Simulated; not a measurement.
## SnO2 (2H monolayer): band edges against the vacuum level

How far do hybrids and GW move each band edge of SnO2 (2H monolayer) on an absolute scale?

Calculated with an electronic-structure code; density functionals and G0W0, plane waves, PAW, Coulomb interaction cut off across the vacuum.

### 1. Set-up

The cell holds 3 atoms: 1 Sn and 2 O. Cell: a = 3.063 Å, b = 3.063 Å, c = 28.100 Å, α = 90.0°, β = 90.0°, γ = 120.0°. Vacuum lies along c.

The structure was relaxed with PBEsol. The runs that relaxed it are not among those shown. The Coulomb interaction is cut off across the vacuum.

### 2. PBEsol, 9×9×1 mesh

The cheap functional maps the bands first; the places of the edges decide which points the dearer methods must see.

This step: DFT, PBEsol, plane waves, PAW; PAW set soft_1.

input.yaml

```yaml
crystal:
  lattice:
    - [3.0633657874, 0.0, 0.0]
    - [-1.5316828937, 2.652952593, 0.0]
    - [0.0, 0.0, 28.1]
  atoms:
    - { symbol: Sn, position: [0.3333333333, 0.6666666667, 0.5] }
    - { symbol: O, position: [0.6666666667, 0.3333333333, 0.5434533073] }
    - { symbol: O, position: [0.6666666667, 0.3333333333, 0.4565466927] }
  periodic: [true, true, false]
kpoints:
  mp_grid: { grid: [9, 9, 1] }
  band_path:
    path:
      - [0, 0, 0]
      - [0.5, 0, 0]
      - [0.3333333333333, 0.3333333333333, 0]
      - [0, 0, 0]
    npoints: 10
hamiltonian:
  xc: pbesol
  pseudopotentials: { kind: paw, paw: { folder: soft_1 }, xc_functional: pbe }
scf:
  occupations: { method: fermi_dirac, width: 0.02 }
  n_extra_bands: 5
output:
  eigenvalues: true
  forces: true
  stress: true
  write_density: true
  write_potential: true
  elf: true
  volumetric_format: npy
```

Launch:

```console
> dft run input.yaml --threads 8 --pin off --max-ram 17510MiB --backend cpu --events-out ev --progress --plain --runs-dir out
```

Numbers of over 12 decimals in the logs are rounded to 6 here.

Log:

```text
scf.n_extra_bands = 5 over 13 filled bands (N_el = 26.0): the run solves 18 bands
Engine: dft, aarch64-unknown-linux-gnu
Pseudopotentials: kind: paw
Pseudopotential: Sn, paw, valence charge 14, recommended cutoff 420 eV (normal), soft_1/Sn.paw
Pseudopotential: O, paw, valence charge 6, recommended cutoff 420 eV (normal), soft_1/O.paw
Functional definition: PBEsol
  exchange = pbesol_x
  correlation = pbesol_c
Crystal: 3 atoms, lattice volume = 228.368 Å³
Basis set: ecut = 420 eV, 4437 PW (Γ), exchange–correlation on 48×48×384 points (8 copies of the dense FFT grid, shifted against one another)
Bands: 18, of which v1, the nominal top of the filled ones, is band 13 counted from 1 (12 counted from 0)
Symmetry: 12 space group operations
Space group: P-6m2 (ITA 187), of the structure as read, at distance tolerance 6.1e-5 Å
k-points: 12 of 81 (time reversal used)
Non-local potential: Sn, projectors of the file, l = 0: 2, l = 1: 2, l = 2: 2, l = 3: 1
Non-local potential: O, projectors of the file, l = 0: 2, l = 1: 2, l = 2: 1
PAW form: soft (Blöchl's): semilocal exchange-correlation on the pseudo side does not see the compensation charge
PAW frozen core: Sn, regenerated for the run's functional, and the local potential with it (the file was generated under x = pbe(κ = 0.804, μ = 0.219515), c = pbe(β = 0.066725))
PAW frozen core: O, regenerated for the run's functional, and the local potential with it (the file was generated under x = pbe(κ = 0.804, μ = 0.219515), c = pbe(β = 0.066725))
PAW one-centre angular grid: Sn, 590 points (default); XC on 64 Gauss nodes
PAW one-centre angular grid: O, 110 points (default); XC on 64 Gauss nodes
Initial density: superposition of atomic densities (neutral atoms: chi_scale 0, normalization atom)
Initial wavefunctions: pseudopotential atomic-orbital guess
Functional: x = pbesol(κ = 0.804, μ = 0.123457), c = pbesol(β = 0.046)
SCF iter   1: F=—  HF=-7072.195726 eV  |F-HF|=—  |Δ(HF+E_count)|=         —  Δρ=5.87e-2  dr2=9.59e0  ethr=3.10e-3  ⟨swp⟩=13.3  Hψ=1974  notcnv=0
preconditioner: auto → none  [insulator: Δε(μ)=2.406 eV  Ē_g=19.554 eV  σ=0.020 eV  W_gap=1.00  n_scr=16 (ndim 8)  ℏωp=12.5 eV  f_vac=0.795  D(μ)=0.00/eV (n_scr^D=0)  ε∞_Penn≈1.4]
SCF iter   2: F=—  HF=-7070.783496 eV  |F-HF|=—  |Δ(HF+E_count)|=    1.41e0  Δρ=4.97e-2  dr2=4.49e0  ethr=3.10e-3  ⟨swp⟩=5.8  Hψ=883  notcnv=0  defer=12
preconditioner: auto → LDOS  [insulator: Δε(μ)=0.683 eV  Ē_g=19.938 eV  σ=0.020 eV  W_gap=0.77  n_scr=16 (ndim 8)  ℏωp=12.5 eV  f_vac=0.803  D(μ)=1.08/eV (n_scr^D=8)  ε∞_Penn≈1.4  β→1.0]
SCF iter   3: F=—  HF=-7069.615775 eV  |F-HF|=—  |Δ(HF+E_count)|=    1.17e0  Δρ=5.59e-3  dr2=4.15e-2  ethr=3.10e-3  ⟨swp⟩=4.9  Hψ=760  notcnv=0  defer=11
SCF iter   4: F=—  HF=-7069.611264 eV  |F-HF|=—  |Δ(HF+E_count)|=   4.51e-3  Δρ=7.05e-4  dr2=1.29e-3  ethr=1.60e-4  ⟨swp⟩=4.0  Hψ=601  notcnv=0  defer=11
SCF iter   5: F=—  HF=-7069.610913 eV  |F-HF|=—  |Δ(HF+E_count)|=   3.51e-4  Δρ=1.54e-4  dr2=2.05e-5  ethr=4.96e-6  ⟨swp⟩=3.7  Hψ=565  notcnv=0  defer=11
SCF iter   6: F=—  HF=-7069.611096 eV  |F-HF|=—  |Δ(HF+E_count)|=   1.84e-4  Δρ=3.69e-5  dr2=1.84e-6  ethr=7.89e-8  ⟨swp⟩=3.8  Hψ=585  notcnv=0  defer=11
SCF iter   7: F=-7069.611107 eV  HF=-7069.611106 eV  |F-HF|=1.70e-7  |Δ(HF+E_count)|=   9.99e-6  Δρ=3.91e-6  dr2=2.46e-8  ethr=3.85e-10  ⟨swp⟩=28.9  Hψ=2995  notcnv=0
SCF 1 converged in 7 iterations: F = -7069.611107 eV  dr2 = 2.46e-8
[...]
NSCF: frozen V_eff on 31 k-points
WARN: The output density's exchange-correlation potential varies sharply where the density is thin. Do not read a vacuum level from v_tot or v_xc, or from such a field of the output density. On a cell that repeats whose density bears no net charge and no dipole along the vacuum's axis use v_es (v_loc + v_h of the components); under efield.dipole_correction with no amplitude use v_es + v_field, which holds any externa [...]
SCF converged after 7 iterations
Free energy (F): -7069.611107 eV
Harris-Foulkes:  -7069.611106 eV  (|F-HF|=1.70e-7)
Internal energy: -7069.611107 eV  (E = F + TS)
E sigma→0 (E₀):  -7069.611107 eV
Fermi energy:    -8.149347 eV
--- Per-component energies (eV) ---
  E_band       = -527.341198
  E_kinetic    = 504.380706
  E_local      = -46096.212100  (includes V_loc(G=0)·N_el)
  E_nonlocal   = 252.161868
  E_hartree    = 22742.920289
  E_xc         = -265.097354
  E_vxc        = -260.751771  (∫ρ·V_xc dr)
  E_paw        = -4611.728623  (= ΣΔE_a)
  E_vpaw       = -412.767374  (= ΣTr[D̂ρ^β])
  E_aug_tail   = 0.001715  (compensation charges beyond the density's cutoff)
  E_ewald      = 20403.606976
  E_core_change = 0.355415  (= ΣΔE_core)
  E_smearing   = -0.000000  (= −TS)
  E_closure    = -0.000000  (closes the sum)
  Σ components = -7069.611107   (vs F -7069.611107, Δ=0.00e0)
--- Forces (eV/Å), atoms counted from 1 ---
  atom   1  Sn    -0.00000000     0.00000000     0.00000000
  atom   2  O      0.00000000    -0.00000000     0.00038874
  atom   3  O      0.00000000    -0.00000000    -0.00038874
  max |Σ_I F_I| component: 1.85e-17 eV/Å
--- 2D stress c σ (N/m, compression-positive) ---
        0.039884       0.000000       0.000000
        0.000000       0.039884       0.000000
        0.000000       0.000000       0.000000
  P = ½ c Tr σ = 0.0399 N/m
--- Band table (eV; the first three rows and the last of 12) ---
  k-point 0: bands = [... 9 lower, -9.8903, -9.3345, -9.3345, -9.2366, -7.8188, -2.6919, -0.2640 (-0.2712°), -0.0530, ... 1 higher]
  k-point 1: bands = [... 9 lower, -10.0631, -9.8086, -9.3549, -9.1593, -7.1233, -2.0973, -0.0409 (-0.0464°), 0.2091, ... 1 higher]
  k-point 2: bands = [... 9 lower, -10.7872, -10.4840, -9.4062, -8.9703, -6.0644, -1.0384, -0.8105 (-0.8105°), 0.7143, ... 1 higher]
  k-point 11: bands = [... 9 lower, -11.9047, -11.6040, -10.5058, -8.5110, -3.6576, -3.5801, 1.4827, 2.0860, ... 1 higher]
  ° read free of the cell's end (the report's vacuum.weakly_bound_levels)
```

Elapsed: 1.7 s, on 8 threads of Arm Neoverse V2, shared host; peak memory 0.59 GiB; 12 s of CPU time.

Numbers from this step:

- filled bands: 13
- gap: 0.6922 eV
- valence top at: K
- conduction bottom at: Γ
- least direct gap: 1.418 eV
- cell height: 28.10 Å
- thickness between outer atoms: 2.442 Å
- ionisation potential (top face): 8.511 eV
- electron affinity (top face): 7.819 eV

The gap is indirect, with the least direct gap 0.73 eV higher.

Planar mean of the electrostatic potential energy against height above the sheet's middle:

height above the sheet's middle (Å), planar mean of the electrostatic potential energy (eV) and a bar from the least value:
```
       -4        0.0 ##############################
       -3        0.0 ##############################
       -2       -1.5 ###########################
       -1      -14.5 #####
        0      -17.2 
        1      -14.5 #####
        2       -1.5 ###########################
        3        0.0 ##############################
        4        0.0 ##############################
```

### 3. r2SCAN, 9×9×1 mesh

r2SCAN sits between gradient functionals and hybrids in what it does to gaps, at little more than semilocal cost.

This step: DFT, r2SCAN, plane waves, PAW; PAW set soft_1.

input.yaml, the sections that differ from step 2:

```yaml
kpoints:
  mp_grid: { grid: [9, 9, 1] }
  band_path:
    path: [[0.0, 0.0, 0.0], [0.5, 0.0, 0.0], [0.3333333333, 0.3333333333, 0.0]]
    npoints: 1
hamiltonian:
  xc: r2scan
  pseudopotentials: { kind: paw, paw: { folder: soft_1 } }
scf:
  occupations: { method: fixed }
  n_extra_bands: 5
# crystal, output: as in step 2
```

Log:

```text
[...]
Crystal: 3 atoms, lattice volume = 228.368 Å³
Basis set: ecut = 500 eV, 5875 PW (Γ), exchange–correlation on 96×96×864 points (64 copies of the dense FFT grid, shifted against one another)
Bands: 18, of which v1, the nominal top of the filled ones, is band 13 counted from 1 (12 counted from 0)
Symmetry: 12 space group operations
[...]
k-points: 12 of 81 (time reversal used)
[...]
SCF iter   1: F=—  HF=-7176.457230 eV  |F-HF|=—  |Δ(HF+E_count)|=         —  Δρ=6.25e-2  dr2=1.09e1  dr2_τ=6.08e-1  ethr=3.10e-3  ⟨swp⟩=6.9  Hψ=1240  notcnv=0  defer=36
[...]
SCF iter   9: F=-7173.889507 eV  HF=-7173.889507 eV  |F-HF|=1.77e-9  |Δ(HF+E_count)|=   1.32e-8  Δρ=1.65e-6  dr2=6.00e-9  dr2_τ=3.74e-10  ethr=3.85e-10  ⟨swp⟩=34.8  Hψ=3439  notcnv=0
SCF 1 converged in 9 iterations: F = -7173.889507 eV  dr2 = 6.00e-9
[...]
NSCF: frozen V_eff on 3 k-points
[...]
SCF converged after 9 iterations
Free energy (F): -7173.889507 eV
[...]
Internal energy: -7173.889507 eV  (E = F + TS)
E sigma→0 (E₀):  -7173.889507 eV
Fermi energy:    -8.922369 eV
[...]
--- Forces (eV/Å), atoms counted from 1 ---
  atom   1  Sn    -0.00000000     0.00000000     0.00000000
  atom   2  O      0.00000000     0.00000000    -0.35036414
  atom   3  O      0.00000000     0.00000000     0.35036414
  max |Σ_I F_I| component: 5.55e-17 eV/Å
--- 2D stress c σ (N/m, compression-positive) ---
       -0.314452       0.000000       0.000000
       -0.000000      -0.314452      -0.000000
        0.000000       0.000000       0.000000
  P = ½ c Tr σ = -0.3145 N/m
--- Band table (eV; the first three rows and the last of 12) ---
  k-point 0: bands = [... 9 lower, -10.2999, -9.7332, -9.7332, -9.6523, -7.8137, -2.2394, 0.0249 (-0.0245°), 0.1616, ... 1 higher]
  k-point 1: bands = [... 9 lower, -10.4729, -10.1977, -9.7538, -9.5734, -7.1209, -1.6397 (-1.6397°), 0.2636 (0.2243°), 0.4277, ... 1 higher]
  k-point 2: bands = [... 9 lower, -11.1691, -10.8947, -9.8053, -9.3834, -6.0084, -0.5896 (-0.5896°), -0.3178 (-0.3178°), 1.0394, ... 1 higher]
  k-point 11: bands = [... 9 lower, -12.2788, -12.0567, -10.9081, -8.9224, -3.4267, -3.3080, 2.0030, 2.7457, ... 1 higher]
  ° read free of the cell's end (the report's vacuum.weakly_bound_levels)
```

Run time: 2.7 s. Hardware: 8 threads; peak memory 0.99 GiB.

Numbers from this step:

- gap: 1.109 eV
- valence top at: K
- conduction bottom at: Γ
- least direct gap: 1.839 eV
- cell height: 28.10 Å
- thickness between outer atoms: 2.442 Å
- ionisation potential (top face): 8.922 eV
- electron affinity (top face): 7.814 eV

The gap stands +0.42 eV against PBEsol.

### 4. HSE06, 6×6×1 mesh

HSE06 mixes in a quarter of exact exchange at short range. Exchange couples all pairs of k points, which makes a full band path dear, so levels are read on the mesh and at chosen points.

This step: DFT, HSE06, plane waves, PAW; PAW set soft_1.

input.yaml: that of step 3 with these lines changed.

```diff
@@ -11,3 +11,3 @@
 kpoints:
-  mp_grid: { grid: [9, 9, 1] }
+  mp_grid: { grid: [6, 6, 1] }
   band_path:
@@ -16,3 +16,3 @@
 hamiltonian:
-  xc: r2scan
+  xc: hse06
   pseudopotentials: { kind: paw, paw: { folder: soft_1 } }
@@ -21,9 +21,4 @@
   n_extra_bands: 5
+  convergence: { dr2_threshold: 1.0e-10 }
 output:
   eigenvalues: true
-  forces: true
-  stress: true
-  write_density: true
-  write_potential: true
-  elf: true
-  volumetric_format: npy
```

Log:

```text
[...]
davidson cushion auto → on  (no smearing: the cushion is to keep the highest requested band from converging to the state above it; pin scf.eigensolver.cushion to override)
Crystal: 3 atoms, lattice volume = 228.368 Å³
Basis set: ecut = 420 eV, 4437 PW (Γ)
Bands: 18, of which v1, the nominal top of the filled ones, is band 13 counted from 1 (12 counted from 0)
Symmetry: 12 space group operations
[...]
k-points: 7 of 36 (time reversal used)
[...]
k-point 0: bands = [... 9 lower, -11.0136, -10.5195, -10.4372, -10.4372, -7.7304, -2.1718, -0.1990, 0.0056, ... 1 higher]
  k-point 1: bands = [... 9 lower, -11.4336, -11.4066, -10.4891, -10.3445, -6.3978, -0.9206, 0.2641, 0.6209, ... 1 higher]
  k-point 2: bands = [... 9 lower, -12.9641, -12.1417, -10.5895, -10.0050, -4.8704, -2.1896, 1.1022, 2.0013, ... 1 higher]
  k-point 6: bands = [... 9 lower, -13.1717, -13.0747, -11.7167, -9.7583, -3.2311, -2.9263, 2.3601, 3.0702, ... 1 higher]
  the weakly bound empty levels are not read free of the cell's end (exact_exchange)
[key lines of the parts left out:]
Free energy (F): -7160.481999 eV
Fermi energy:    -9.758347 eV
```

Elapsed: 13 s, on 8 threads; peak memory 2.4 GiB.

This step gave:

* gap: 2.028 eV
* valence top at: K
* conduction bottom at: Γ
* least direct gap: 2.707 eV
* ionisation potential (top face): 9.758 eV
* electron affinity (top face): 7.730 eV

The gap stands +1.34 eV against PBEsol.

### 5. PBE0, 6×6×1 mesh

PBE0 keeps its quarter of exact exchange at all distances, which suits crystals with ε∞ near 4 best.

This step: DFT, PBE0, plane waves, PAW; PAW set soft_1.

input.yaml: that of step 4 with these lines changed.

```diff
@@ -16,3 +16,3 @@
 hamiltonian:
-  xc: hse06
+  xc: pbe0
   pseudopotentials: { kind: paw, paw: { folder: soft_1 } }
@@ -21,3 +21,2 @@
   n_extra_bands: 5
-  convergence: { dr2_threshold: 1.0e-10 }
 output:
```

Log:

```text
[...]
Crystal: 3 atoms, lattice volume = 228.368 Å³
Basis set: ecut = 420 eV, 4437 PW (Γ)
Bands: 18, of which v1, the nominal top of the filled ones, is band 13 counted from 1 (12 counted from 0)
Symmetry: 12 space group operations
[...]
k-points: 7 of 36 (time reversal used)
[...]
k-point 0: bands = [... 9 lower, -11.3984, -10.9279, -10.8392, -10.8392, -7.4064, -1.8206, -0.0398, 0.1125, ... 1 higher]
  k-point 1: bands = [... 9 lower, -11.8431, -11.7979, -10.8925, -10.7544, -6.0480, -0.5654, 0.4700, 0.7322, ... 1 higher]
  k-point 2: bands = [... 9 lower, -13.3822, -12.5414, -10.9941, -10.4146, -4.5035, -1.8218, 1.4585, 2.2083, ... 1 higher]
  k-point 6: bands = [... 9 lower, -13.5900, -13.4851, -12.1285, -10.1683, -2.8611, -2.5448, 2.7454, 3.4496, ... 1 higher]
  the weakly bound empty levels are not read free of the cell's end (exact_exchange)
[key lines of the parts left out:]
Free energy (F): -7159.911214 eV
Fermi energy:    -10.168299 eV
```

Run time: 12 s. Hardware: 8 threads; peak memory 2.4 GiB; 84 s of CPU time.

This step gave:

```yaml
gap: 2.762 eV
valence_top_at: K
conduction_bottom_at: Γ
least_direct_gap: 3.433 eV
ionisation_potential_top_face: 10.17 eV
electron_affinity_top_face: 7.406 eV
```

The gap stands +2.07 eV against PBEsol.

### 6. G0W0@PBEsol, 85 bands, 6×6×1 mesh

G0W0 replaces the xc potential by the self-energy, built once from these orbitals. Only a window of levels is corrected, while the sums run over the empty bands that the input names. This step takes PAW set soft_1 files.

This step: G0W0 on PBEsol, plane waves, PAW; PAW set soft_1.

input.yaml

```yaml
crystal:
  lattice:
    - [3.0633657874, 0.0, 0.0]
    - [-1.5316828937, 2.652952593, 0.0]
    - [0.0, 0.0, 28.1]
  atoms:
    - { symbol: Sn, position: [0.3333333333, 0.6666666667, 0.5] }
    - { symbol: O, position: [0.6666666667, 0.3333333333, 0.5434533073] }
    - { symbol: O, position: [0.6666666667, 0.3333333333, 0.4565466927] }
  periodic: [true, true, false]
kpoints:
  mp_grid: { grid: [6, 6, 1] }
hamiltonian:
  xc: pbesol
  pseudopotentials: { kind: paw, paw: { folder: soft_1 }, xc_functional: pbe }
scf:
  occupations: { method: fixed }
gw:
  n_empty_bands: 72
  ecut_chi: 27.0
  qp_bands: [v2, c2]
  qp_kpoints: band_edges
  screening: { model: contour_deformation }
```

Log:

```text
[...]
Crystal: 3 atoms, lattice volume = 228.368 Å³
Basis set: ecut = 420 eV, 4437 PW (Γ)
Bands: 17, of which v1, the nominal top of the filled ones, is band 13 counted from 1 (12 counted from 0)
Symmetry: 12 space group operations
[...]
k-points: 7 of 36 (time reversal used)
[...]
5    15     -3.2950   -12.4026    -3.6869   -17.7766  0.7648    -1.3539    -1.6078  root ?
     6    12    -10.5020   -24.8897     4.3628   -19.7317  0.7281   -11.3487   -11.2972  root
     6    13     -8.5082   -26.4270     4.6549   -20.8618  0.7139    -9.4584    -9.4185  root
     6    14     -3.6550   -12.0262    -3.4900   -17.0836  0.7629    -1.9097    -2.0876  root ?
     6    15     -3.5769   -15.3185    -2.9965   -20.8137  0.7549    -1.3273    -1.0783  root ?
[key lines of the parts left out:]
SCF converged after 8 iterations
Free energy (F): -7069.608111 eV
Fermi energy:    -8.508191 eV
```

Elapsed: 5.6 s, on 8 threads; peak memory 0.88 GiB.

This step gave:

```
bands summed                                 : 85
plane waves in the screening matrix          : 89
G0W0 gap on the mesh                         : 2.834 eV
k of the valence top                         : 0.3333, 0.3333, 0
k of the conduction bottom                   : 0, 0, 0
starting gap on the mesh                     : 0.6913 eV
least direct G0W0 gap on the computed points : 3.423 eV
```

The gap on the mesh goes from 0.69 eV to 2.83 eV, a correction of +2.14 eV. Between the two edge states, bare exchange in place of the xc potential would open the gap by 8.45 eV, and correlation takes back 6.31 eV.

(Continued in part 2 of 2.)

[Paths, hosts, dates, memory and timing lines, banners, echoed tables and standing remarks are left out of the program output.]

[Logs are printed without paths, hosts, clocks, repeated set-up lines and the standing remarks that a program may print on its own settings, such as how far it seeks lower states.]

[Runs of the session that timed out or met a known fault of the program may be left out.]

[Cells called generated may have been cut or substituted from an entry of the Crystallography Open Database or the Materials Project.]

[Hosts, paths, dates, database ids (printed as entryN), source tags and the programs' standing remarks are cut or masked in the printed files.]
